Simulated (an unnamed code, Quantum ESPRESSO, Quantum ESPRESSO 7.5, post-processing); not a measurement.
**1T-CaF2, layer by layer**

What does each added layer of 1T-CaF2 bring in screening, and what does it do to the gap?

Main program and level: Quantum ESPRESSO 7.5; plane-wave DFT, LDA, GBRV ultrasoft pseudopotentials (geometry by the unnamed code with PAW datasets; geometry under PBE and PBE-D3(BJ)).

This is a report of a sequence of runs, with most program output left out.

## (1) The structure

The cell holds 3 atoms: 2 F and 1 Ca. Its edges and angles: a = 3.580 Å, b = 3.580 Å, c = 18.838 Å, α = 90.0°, β = 90.0°, γ = 120.0°. It derives from CaF2. Vacuum lies along c.

As a file:

```cif
data_structure
_symmetry_space_group_name_H-M 'P 1'
_symmetry_Int_Tables_number 1
_cell_length_a 3.5800
_cell_length_b 3.5800
_cell_length_c 18.8379
_cell_angle_alpha 90.000
_cell_angle_beta 90.000
_cell_angle_gamma 120.000
_cell_volume 209.09
loop_
_atom_site_label
_atom_site_type_symbol
_atom_site_fract_x
_atom_site_fract_y
_atom_site_fract_z
_atom_site_occupancy
F1 F 0.66667 0.33333 0.45122 1
Ca2 Ca 0.00000 0.00000 0.50000 1
F3 F 0.33333 0.66667 0.54878 1
```

This sheet is a model structure: its symmetry is held, and its stability is not tested here.

## (2) Geometry from the unnamed code, 1 layer

The geometry comes first, from a plane-wave PAW code, so that the later runs on this slab share one structure.

Input file input.yaml:

```yaml
crystal:
  lattice:
    - [3.58, 0.0, 0.0]
    - [-1.79, 3.1003709455, 0.0]
    - [0.0, 0.0, 18.8379452295]
  atoms:
    - { symbol: F, position: [0.6666666667, 0.3333333333, 0.4512169399] }
    - { symbol: Ca, position: [0.0, 0.0, 0.5] }
    - { symbol: F, position: [0.3333333333, 0.6666666667, 0.5487830601] }
kpoints:
  mp_grid: { grid: [12, 12, 1] }
hamiltonian:
  xc: pbe
scf:
  occupations: { method: fermi_dirac, width: 0.05 }
  convergence: { dr2_threshold: 1.0e-08 }
efield:
  axis: 3
  dipole_correction: true
  ramp_position: 0.97
  ramp_width: 0.04
relax:
  f_tol: 0.01
  cell: { fix: [c, alpha, beta] }
output:
  write_potential: true
  write_density: true
  volumetric_format: npy
```

On the command line:

```sh
$ dft run input.yaml --threads 4 --pin off --max-ram 8192MiB --backend cpu --events-out ev --progress --plain --runs-dir out
```

It took 7 s on 4 threads of Arm Neoverse V1, shared host; peak memory 0.46 GiB; 26 s of CPU time.

Step by step:

```csv
step,energy less that of the first step (eV),largest force component (eV/Å),pressure (GPa),volume (Å³)
1,0.0000,0.3165,0.64,209.09
2,-0.0169,0.0201,0.11,209.93
3,-0.0172,0.0014,0.04,211.43
4,-0.0168,0.0004,-0.01,212.25
5*,-0.0192,0.0005,0.02,212.25
```

Relaxation steps marked * repeat the geometry before them on a plane-wave basis chosen anew for their cell, so energy and pressure can jump there.

```
cell as run  before  after  change
      a (Å)   3.580  3.607  +0.8 %
      b (Å)   3.580  3.607  +0.8 %
```

The atoms that moved most (Å, along periodic axes as changes of fractional coordinates times the final cell, across vacuum about the mean position):

| atom | dx | dy | dz | length |
| --- | --- | --- | --- | --- |
| F3 | 0.000 | 0.000 | 0.038 | 0.038 |
| F1 | 0.000 | 0.000 | -0.038 | 0.038 |

Final coordinates:

```xyz
3
Lattice="3.6070 0.0000 0.0000 -1.8035 3.1237 0.0000 0.0000 0.0000 18.8379" Properties=species:S:1:pos:R:3
F     1.8035    1.0412    8.4618
Ca    0.0000    0.0000    9.4190
F     0.0000    2.0825   10.3762
```

This step gave:

| Quantity | Value |
| --- | --- |
| free energy | -3439.4065 eV |
| Fermi energy | -2.876 eV |
| gap by band count | 7.087 eV |
| symmetry operations | 6 |
| dipole along the normal | 2.05e-7 e·Å |
| vacuum level at the upper face over a Fermi level inside the gap | 5.169 eV |
| vacuum level at the lower face over a Fermi level inside the gap | 5.169 eV |

## (3) Ground state, 1 layer: no field

The zero-field run is the reference. tefield and dipfield are on already, so that all runs share k-points and boundary.

Level of this step: plane-wave DFT, LDA, GBRV ultrasoft pseudopotentials (Quantum ESPRESSO 7.5).

Input file n1.f0.in:

```
&control
  prefix = 'n1.f0'
  outdir = './out'
  pseudo_dir = './pseudo'
  calculation = 'scf'
  tprnfor = .true.
  tefield = .true.
  dipfield = .true.
/
&system
  ibrav = 0
  nat = 3
  ntyp = 2
  ecutwfc = 40
  ecutrho = 200
  occupations = 'smearing'
  smearing = 'fd'
  degauss = 0.004
  edir = 3
  emaxpos = 0.97
  eopreg = 0.04
  eamp = 0.0
  nbnd = 16
/
&electrons
  conv_thr = 1e-09
  mixing_beta = 0.4
  electron_maxstep = 120
  mixing_mode = 'plain'
/
ATOMIC_SPECIES
  F   18.9984  f_lda_v1.4.uspp.F.UPF
  Ca  40.0780  ca_lda_v1.uspp.F.UPF
CELL_PARAMETERS angstrom
  3.60698204679805 0.00000000000000 0.00000000000000
  -1.80349102339902 3.12373808352150 -0.00000000000000
  0.00000000000000 -0.00000000000000 18.83794522950000
ATOMIC_POSITIONS crystal
  F   0.666666666667 0.333333333333 0.449188265228
  Ca  -0.000000000000 -0.000000000000 0.499999992395
  F   0.333333333333 0.666666666667 0.550811742377
K_POINTS automatic
  12 12 1 0 0 0
```

On the command line:

```sh
$ OMP_NUM_THREADS=1 mpirun -n 4 pw.x -nk 4 -in n1.f0.in > n1.f0.out
```

Numbers from this step:

```
free energy                          : -2347.4973 eV
Fermi energy                         : -1.532 eV
dipole along the normal              : 0 e·Å
valence top, on the run's zero       : -6.865 eV
conduction bottom, on the run's zero : 0.1898 eV
gap by band count                    : 7.054 eV
```

The run needed 12 iterations to bring the estimated error under 1e-09 Ry; the largest force on any atom, held or free, is 0.49 eV/Å.

## (4) Electrostatic potential, 1 layer

plot_num = 11 writes the bare and Hartree potential. It leaves out exchange and correlation, which fade slowly, so it flattens close to the surface.

Input file n1.f0.pot.in:

```
&inputpp
  prefix = 'n1.f0'
  outdir = './out'
  filplot = 'n1.f0.pot.dat'
  plot_num = 11
/
```

On the command line:

```sh
$ OMP_NUM_THREADS=1 mpirun -n 4 pp.x -in n1.f0.pot.in > n1.f0.pot.out
```

This step gave:

```
slope of the potential above                                          : 7.82e-6 eV/Å
upper vacuum line continued to the top atoms, over the valence top    : 9.161 eV
slope of the potential below                                          : -1.99e-5 eV/Å
lower vacuum line continued to the bottom atoms, over the valence top : 9.161 eV
vacuum level at the upper face over the valence top of the mesh       : 9.161 eV
vacuum level at the lower face over the valence top of the mesh       : 9.162 eV
```

Electrostatic potential energy of an electron, with the sawtooth; zero at the highest filled level of the SCF mesh. Potential energy, planar mean against z:

z (Å), potential energy, planar mean (eV) and a bar from the least value:
```
      0.0       9.16 ##############################
      0.5       9.16 ##############################
      1.0       9.16 ##############################
      1.5       9.16 ##############################
      2.0       9.16 ##############################
      2.5       9.16 ##############################
      3.0       9.16 ##############################
      3.5       9.16 ##############################
      4.0       9.16 ##############################
      4.5       9.16 ##############################
      5.0       9.16 ##############################
      5.5       9.16 ##############################
      6.0       9.16 ##############################
      6.5       9.15 ##############################
      7.0       9.08 ##############################
      7.5       8.66 #############################
      8.0       5.64 ########################
      8.5      -1.24 ###########
      9.0      -3.80 ######
      9.5      -7.21 
     10.0      -2.44 #########
     10.5       0.37 ##############
     11.0       7.34 ###########################
     11.5       8.89 ##############################
     12.0       9.12 ##############################
     12.5       9.15 ##############################
     13.0       9.16 ##############################
     13.5       9.16 ##############################
     14.0       9.16 ##############################
     14.5       9.16 ##############################
     15.0       9.16 ##############################
     15.5       9.16 ##############################
     16.0       9.16 ##############################
     16.5       9.16 ##############################
     17.0       9.16 ##############################
     17.5       9.16 ##############################
     18.0       9.16 ##############################
     18.5       9.16 ##############################
```

## (5) SCF with pw.x, 1 layer: field 0.1 V/Å

eamp is the field in Hartree atomic units (1 a.u. = 51.42 V/Å). With dipfield on, it is the field in the vacuum beside an isolated sheet. The run starts from the density of the one before.

n1.f1.in is the input of step 3 with these lines changed:

```diff
@@ -1,3 +1,3 @@
 &control
-  prefix = 'n1.f0'
+  prefix = 'n1.f1'
   outdir = './out'
@@ -21,3 +21,3 @@
   eopreg = 0.04
-  eamp = 0.0
+  eamp = 0.00194469
   nbnd = 16
@@ -29,2 +29,3 @@
   mixing_mode = 'plain'
+  startingpot = 'file'
 /
```

On the command line:

```sh
$ cp -r out/n1.f0.save out/n1.f1.save
$ OMP_NUM_THREADS=1 mpirun -n 4 pw.x -nk 4 -in n1.f1.in > n1.f1.out
```

Read from the output:

* free energy: -2347.4980 eV
* Fermi energy: -1.523 eV
* dipole along the normal: 0.01299 e·Å
* valence top, on the run's zero: -6.847 eV
* conduction bottom, on the run's zero: 0.1933 eV
* gap by band count: 7.040 eV

## (6) Potential by pp.x, 1 layer

Input file n1.f1.pot.in:

```
&inputpp
  prefix = 'n1.f1'
  outdir = './out'
  filplot = 'n1.f1.pot.dat'
  plot_num = 11
/
```

On the command line:

```sh
$ OMP_NUM_THREADS=1 mpirun -n 4 pp.x -in n1.f1.pot.in > n1.f1.pot.out
```

Numbers from this step:

* slope of the potential above: 0.1000 eV/Å
* upper vacuum line continued to the top atoms, over the valence top: 9.151 eV
* slope of the potential below: 0.09998 eV/Å
* lower vacuum line continued to the bottom atoms, over the valence top: 9.169 eV

The slope in the vacuum is 0.100 eV/Å for an applied 0.10 V/Å, as it should be.

## (7) Bands along a path, 1 layer: no field

The density is frozen and the levels are solved along a path.

n1.f0.bands.in is the input of step 5 with these lines changed:

```diff
@@ -1,7 +1,6 @@
 &control
-  prefix = 'n1.f1'
+  prefix = 'n1.f0.bands'
   outdir = './out'
   pseudo_dir = './pseudo'
-  calculation = 'scf'
-  tprnfor = .true.
+  calculation = 'bands'
   tefield = .true.
@@ -21,3 +20,3 @@
   eopreg = 0.04
-  eamp = 0.00194469
+  eamp = 0.0
   nbnd = 16
@@ -25,7 +24,6 @@
 &electrons
-  conv_thr = 1e-09
+  conv_thr = 1e-07
   mixing_beta = 0.4
   electron_maxstep = 120
-  mixing_mode = 'plain'
-  startingpot = 'file'
+  mixing_mode = 'local-TF'
 /
@@ -42,3 +40,7 @@
   F   0.333333333333 0.666666666667 0.550811742377
-K_POINTS automatic
-  12 12 1 0 0 0
+K_POINTS crystal_b
+4
+  0.0000000000 0.0000000000 0.0000000000 12
+  0.5000000000 0.0000000000 0.0000000000 12
+  0.3333333333 0.3333333333 0.0000000000 12
+  0.0000000000 0.0000000000 0.0000000000 1
```

On the command line:

```sh
$ cp -r out/n1.f0.save out/n1.f0.bands.save
$ cp out/n1.f0.xml out/n1.f0.bands.xml
$ OMP_NUM_THREADS=1 mpirun -n 4 pw.x -nk 4 -in n1.f0.bands.in > n1.f0.bands.out
```

Numbers from this step:

| Item | Value |
| --- | --- |
| dipole along the normal | 0 e·Å |
| valence top, on the run's zero | -6.865 eV |
| conduction bottom, on the run's zero | 0.1898 eV |
| gap by band count | 7.054 eV |

Band numbers count within the set of bands kept for display. The electronic bands at the labelled points (eV, zero at the highest filled level of the SCF mesh; v1 is the highest filled band, c1 the lowest empty one):

| point | v4 | v3 | v2 | v1 |
| --- | --- | --- | --- | --- |
| Γ | -1.18 | -0.19 | -0.18 | -0.18 |
| halfway | -1.11 | -0.43 | -0.35 | -0.03 |
| M | -0.76 | -0.63 | -0.25 | -0.14 |
| halfway | -0.83 | -0.55 | -0.23 | -0.17 |
| K | -1.10 | -0.31 | -0.27 | -0.27 |
| halfway | -1.08 | -0.44 | -0.41 | 0.00 |
| Γ | -1.18 | -0.19 | -0.18 | -0.18 |

## (8) Polarisability from the dipole between 0 and 0.1 V/A, 1 layer

This step gave:

| Property | Result |
| --- | --- |
| change of slope in the vacuum | 0.10000 eV/Å |
| polarisability a cell | 1.871 Å³ |
| sheet polarisability 4πα/A | 2.086 Å |

Table of change of the potential energy, second field less first by z:

z (Å), change of the potential energy, second field less first (eV) and a bar from the least value:
```
      0.0     -0.418 #######
      0.5     -0.787 
      1.0     -0.737 #
      1.5     -0.687 ##
      2.0     -0.637 ###
      2.5     -0.587 ####
      3.0     -0.537 #####
      3.5     -0.487 ######
      4.0     -0.437 #######
      4.5     -0.387 ########
      5.0     -0.337 #########
      5.5     -0.287 ##########
      6.0     -0.237 ###########
      6.5     -0.188 ############
      7.0     -0.140 #############
      7.5     -0.096 #############
      8.0     -0.061 ##############
      8.5     -0.035 ###############
      9.0     -0.015 ###############
      9.5      0.003 ###############
     10.0      0.021 ################
     10.5      0.043 ################
     11.0      0.071 #################
     11.5      0.110 #################
     12.0      0.156 ##################
     12.5      0.204 ###################
     13.0      0.254 ####################
     13.5      0.304 #####################
     14.0      0.354 ######################
     14.5      0.404 #######################
     15.0      0.454 ########################
     15.5      0.504 #########################
     16.0      0.554 ##########################
     16.5      0.604 ###########################
     17.0      0.654 ############################
     17.5      0.704 #############################
     18.0      0.754 ##############################
     18.5      0.299 #####################
```

## (9) Geometry from the unnamed code, 2 layers

Level of this step: plane-wave DFT, PBE-D3(BJ), unnamed-code PAW (unnamed code).

System of this step: 1T-CaF2, 2 layers, AA stacking. The cell holds 6 atoms: 4 F and 2 Ca. Cell: a = 3.580 Å, b = 3.580 Å, c = 23.976 Å, α = 90.0°, β = 90.0°, γ = 120.0°. It derives from CaF2. Vacuum lies along c.

input.yaml, the sections that differ from step 2:

```yaml
crystal:
  lattice:
    - [3.58, 0.0, 0.0]
    - [-1.79, 3.1003709455, 0.0]
    - [0.0, 0.0, 23.975890459]
  atoms:
    - { symbol: F, position: [0.6666666667, 0.3333333333, 0.3545228076] }
    - { symbol: Ca, position: [0.0, 0.0, 0.3928518372] }
    - { symbol: F, position: [0.3333333333, 0.6666666667, 0.4311808668] }
    - { symbol: F, position: [0.6666666667, 0.3333333333, 0.5688191332] }
    - { symbol: Ca, position: [0.0, 0.0, 0.6071481628] }
    - { symbol: F, position: [0.3333333333, 0.6666666667, 0.6454771924] }
hamiltonian:
  xc: pbe
  dispersion: d3bj
# kpoints, scf, efield, relax, output: as in step 2
```

On the command line:

```sh
$ dft run input.yaml --threads 4 --pin off --max-ram 8192MiB --backend cpu --events-out ev --progress --plain --runs-dir out
```

Run time: 23 s. Hardware: 4 threads; peak memory 0.56 GiB; 89 s of CPU time.

Relaxation path:

```csv
step,energy less that of the first step (eV),largest force component (eV/Å),pressure (GPa),volume (Å³)
1,0.0000,0.3289,0.71,266.12
2,-0.0493,0.0601,0.00,265.00
3,-0.0677,0.0716,-0.11,266.57
4,-0.0667,0.0325,-0.01,267.73
5,-0.0696,0.0168,0.00,267.73
6,-0.0702,0.0048,-0.01,267.28
7*,-0.0716,0.0048,0.00,267.28
```

Relaxation steps marked * repeat the geometry before them on a plane-wave basis chosen anew for their cell, so energy and pressure can jump there.

```csv
cell as run,before,after,change
a (Å),3.580,3.588,+0.2 %
b (Å),3.580,3.588,+0.2 %
```

The atoms that moved most (Å, along periodic axes as changes of fractional coordinates times the final cell, across vacuum about the mean position):

| atom | dx | dy | dz | length |
| --- | --- | --- | --- | --- |
| F3 | 0.000 | 0.000 | 0.434 | 0.434 |
| F4 | 0.000 | 0.000 | -0.434 | 0.434 |
| Ca5 | 0.000 | 0.000 | -0.390 | 0.390 |
| Ca2 | 0.000 | 0.000 | 0.390 | 0.390 |
| F6 | 0.000 | 0.000 | -0.344 | 0.344 |
| F1 | 0.000 | 0.000 | 0.344 | 0.344 |

Final coordinates:

```cif
data_structure
_symmetry_space_group_name_H-M 'P 1'
_symmetry_Int_Tables_number 1
_cell_length_a 3.5878
_cell_length_b 3.5878
_cell_length_c 23.9759
_cell_angle_alpha 90.000
_cell_angle_beta 90.000
_cell_angle_gamma 120.000
_cell_volume 267.28
loop_
_atom_site_label
_atom_site_type_symbol
_atom_site_fract_x
_atom_site_fract_y
_atom_site_fract_z
_atom_site_occupancy
F1 F 0.66667 0.33333 0.36885 1
Ca2 Ca 0.00000 0.00000 0.40912 1
F3 F 0.33333 0.66667 0.44930 1
F4 F 0.66667 0.33333 0.55070 1
Ca5 Ca 0.00000 0.00000 0.59088 1
F6 F 0.33333 0.66667 0.63115 1
```

Numbers from this step:

```
free energy                                                      : -6879.3867 eV
Fermi energy                                                     : -1.581 eV
gap by band count                                                : 6.919 eV
dipole along the normal                                          : 6.52e-7 e·Å
vacuum level at the upper face over a Fermi level inside the gap : 5.229 eV
vacuum level at the lower face over a Fermi level inside the gap : 5.229 eV
```

## (10) Self-consistent run, 2 layers: no field

Level of this step: plane-wave DFT, LDA, GBRV ultrasoft pseudopotentials (Quantum ESPRESSO 7.5).

Input file n2.f0.in:

```
&control
  prefix = 'n2.f0'
  outdir = './out'
  pseudo_dir = './pseudo'
  calculation = 'scf'
  tprnfor = .true.
  tefield = .true.
  dipfield = .true.
/
&system
  ibrav = 0
  nat = 6
  ntyp = 2
  ecutwfc = 40
  ecutrho = 200
  occupations = 'smearing'
  smearing = 'fd'
  degauss = 0.004
  edir = 3
  emaxpos = 0.97
  eopreg = 0.04
  eamp = 0.0
  nbnd = 28
/
&electrons
  conv_thr = 1e-09
  mixing_beta = 0.4
  electron_maxstep = 120
  mixing_mode = 'plain'
/
ATOMIC_SPECIES
  F   18.9984  f_lda_v1.4.uspp.F.UPF
  Ca  40.0780  ca_lda_v1.uspp.F.UPF
CELL_PARAMETERS angstrom
  3.58779672837515 -0.00000000000000 -0.00000000000000
  -1.79389836418757 3.10712311038757 -0.00000000000000
  -0.00000000000000 -0.00000000000000 23.97589045900000
ATOMIC_POSITIONS crystal
  F   0.666666666667 0.333333333333 0.368852350869
  Ca  -0.000000000000 -0.000000000000 0.409121442850
  F   0.333333333333 0.666666666667 0.449297052074
  F   0.666666666667 0.333333333333 0.550702977985
  Ca  0.000000000000 0.000000000000 0.590878532500
  F   0.333333333333 0.666666666667 0.631147643720
K_POINTS automatic
  12 12 1 0 0 0
```

On the command line:

```sh
$ OMP_NUM_THREADS=1 mpirun -n 4 pw.x -nk 4 -in n2.f0.in > n2.f0.out
```

Numbers from this step:

* free energy: -4695.0876 eV
* Fermi energy: -1.328 eV
* dipole along the normal: 0 e·Å
* valence top, on the run's zero: -5.502 eV
* conduction bottom, on the run's zero: 1.201 eV
* gap by band count: 6.703 eV

## (11) Electrostatic potential, 2 layers

Input file n2.f0.pot.in:

```
&inputpp
  prefix = 'n2.f0'
  outdir = './out'
  filplot = 'n2.f0.pot.dat'
  plot_num = 11
/
```

On the command line:

```sh
$ OMP_NUM_THREADS=1 mpirun -n 4 pp.x -in n2.f0.pot.in > n2.f0.pot.out
```

Numbers from this step:

| Item | Value |
| --- | --- |
| slope of the potential above | 1.12e-5 eV/Å |
| upper vacuum line continued to the top atoms, over the valence top | 9.150 eV |
| slope of the potential below | -1.12e-5 eV/Å |
| lower vacuum line continued to the bottom atoms, over the valence top | 9.150 eV |
| vacuum level at the upper face over the valence top of the mesh | 9.150 eV |
| vacuum level at the lower face over the valence top of the mesh | 9.150 eV |

## (12) Ground state, 2 layers: field 0.1 V/Å

n2.f1.in is the input of step 10 with these lines changed:

```diff
@@ -1,3 +1,3 @@
 &control
-  prefix = 'n2.f0'
+  prefix = 'n2.f1'
   outdir = './out'
@@ -21,3 +21,3 @@
   eopreg = 0.04
-  eamp = 0.0
+  eamp = 0.00194469
   nbnd = 28
@@ -29,2 +29,3 @@
   mixing_mode = 'plain'
+  startingpot = 'file'
 /
```

On the command line:

```sh
$ cp -r out/n2.f0.save out/n2.f1.save
$ OMP_NUM_THREADS=1 mpirun -n 4 pw.x -nk 4 -in n2.f1.in > n2.f1.out
```

Numbers from this step:

- free energy: -4695.0889 eV
- Fermi energy: -1.401 eV
- dipole along the normal: 0.02580 e·Å
- valence top, on the run's zero: -5.430 eV
- conduction bottom, on the run's zero: 1.196 eV
- gap by band count: 6.627 eV

## (13) Electrostatic potential, 2 layers

Input file n2.f1.pot.in:

```
&inputpp
  prefix = 'n2.f1'
  outdir = './out'
  filplot = 'n2.f1.pot.dat'
  plot_num = 11
/
```

On the command line:

```sh
$ OMP_NUM_THREADS=1 mpirun -n 4 pp.x -in n2.f1.pot.in > n2.f1.pot.out
```

Numbers from this step:

| Item | Value |
| --- | --- |
| slope of the potential above | 0.1000 eV/Å |
| upper vacuum line continued to the top atoms, over the valence top | 9.203 eV |
| slope of the potential below | 0.09999 eV/Å |
| lower vacuum line continued to the bottom atoms, over the valence top | 8.993 eV |

The slope in the vacuum is 0.100 eV/Å for an applied 0.10 V/Å, as it should be.

(Part 1 of 2 ends here.)

[Logs are printed without paths, hosts, clocks, repeated set-up lines and the standing remarks that a program may print on its own settings, such as how far it seeks lower states.]

[Hosts, paths, dates, database ids (printed as entryN), source tags and the programs' standing remarks are cut or masked in the printed files.]

[Maps of the electrostatic potential energy from the unnamed code leave out the sawtooth potential of an applied field or a dipole correction, so their vacuum need not be flat; planar profiles and work functions include it.]
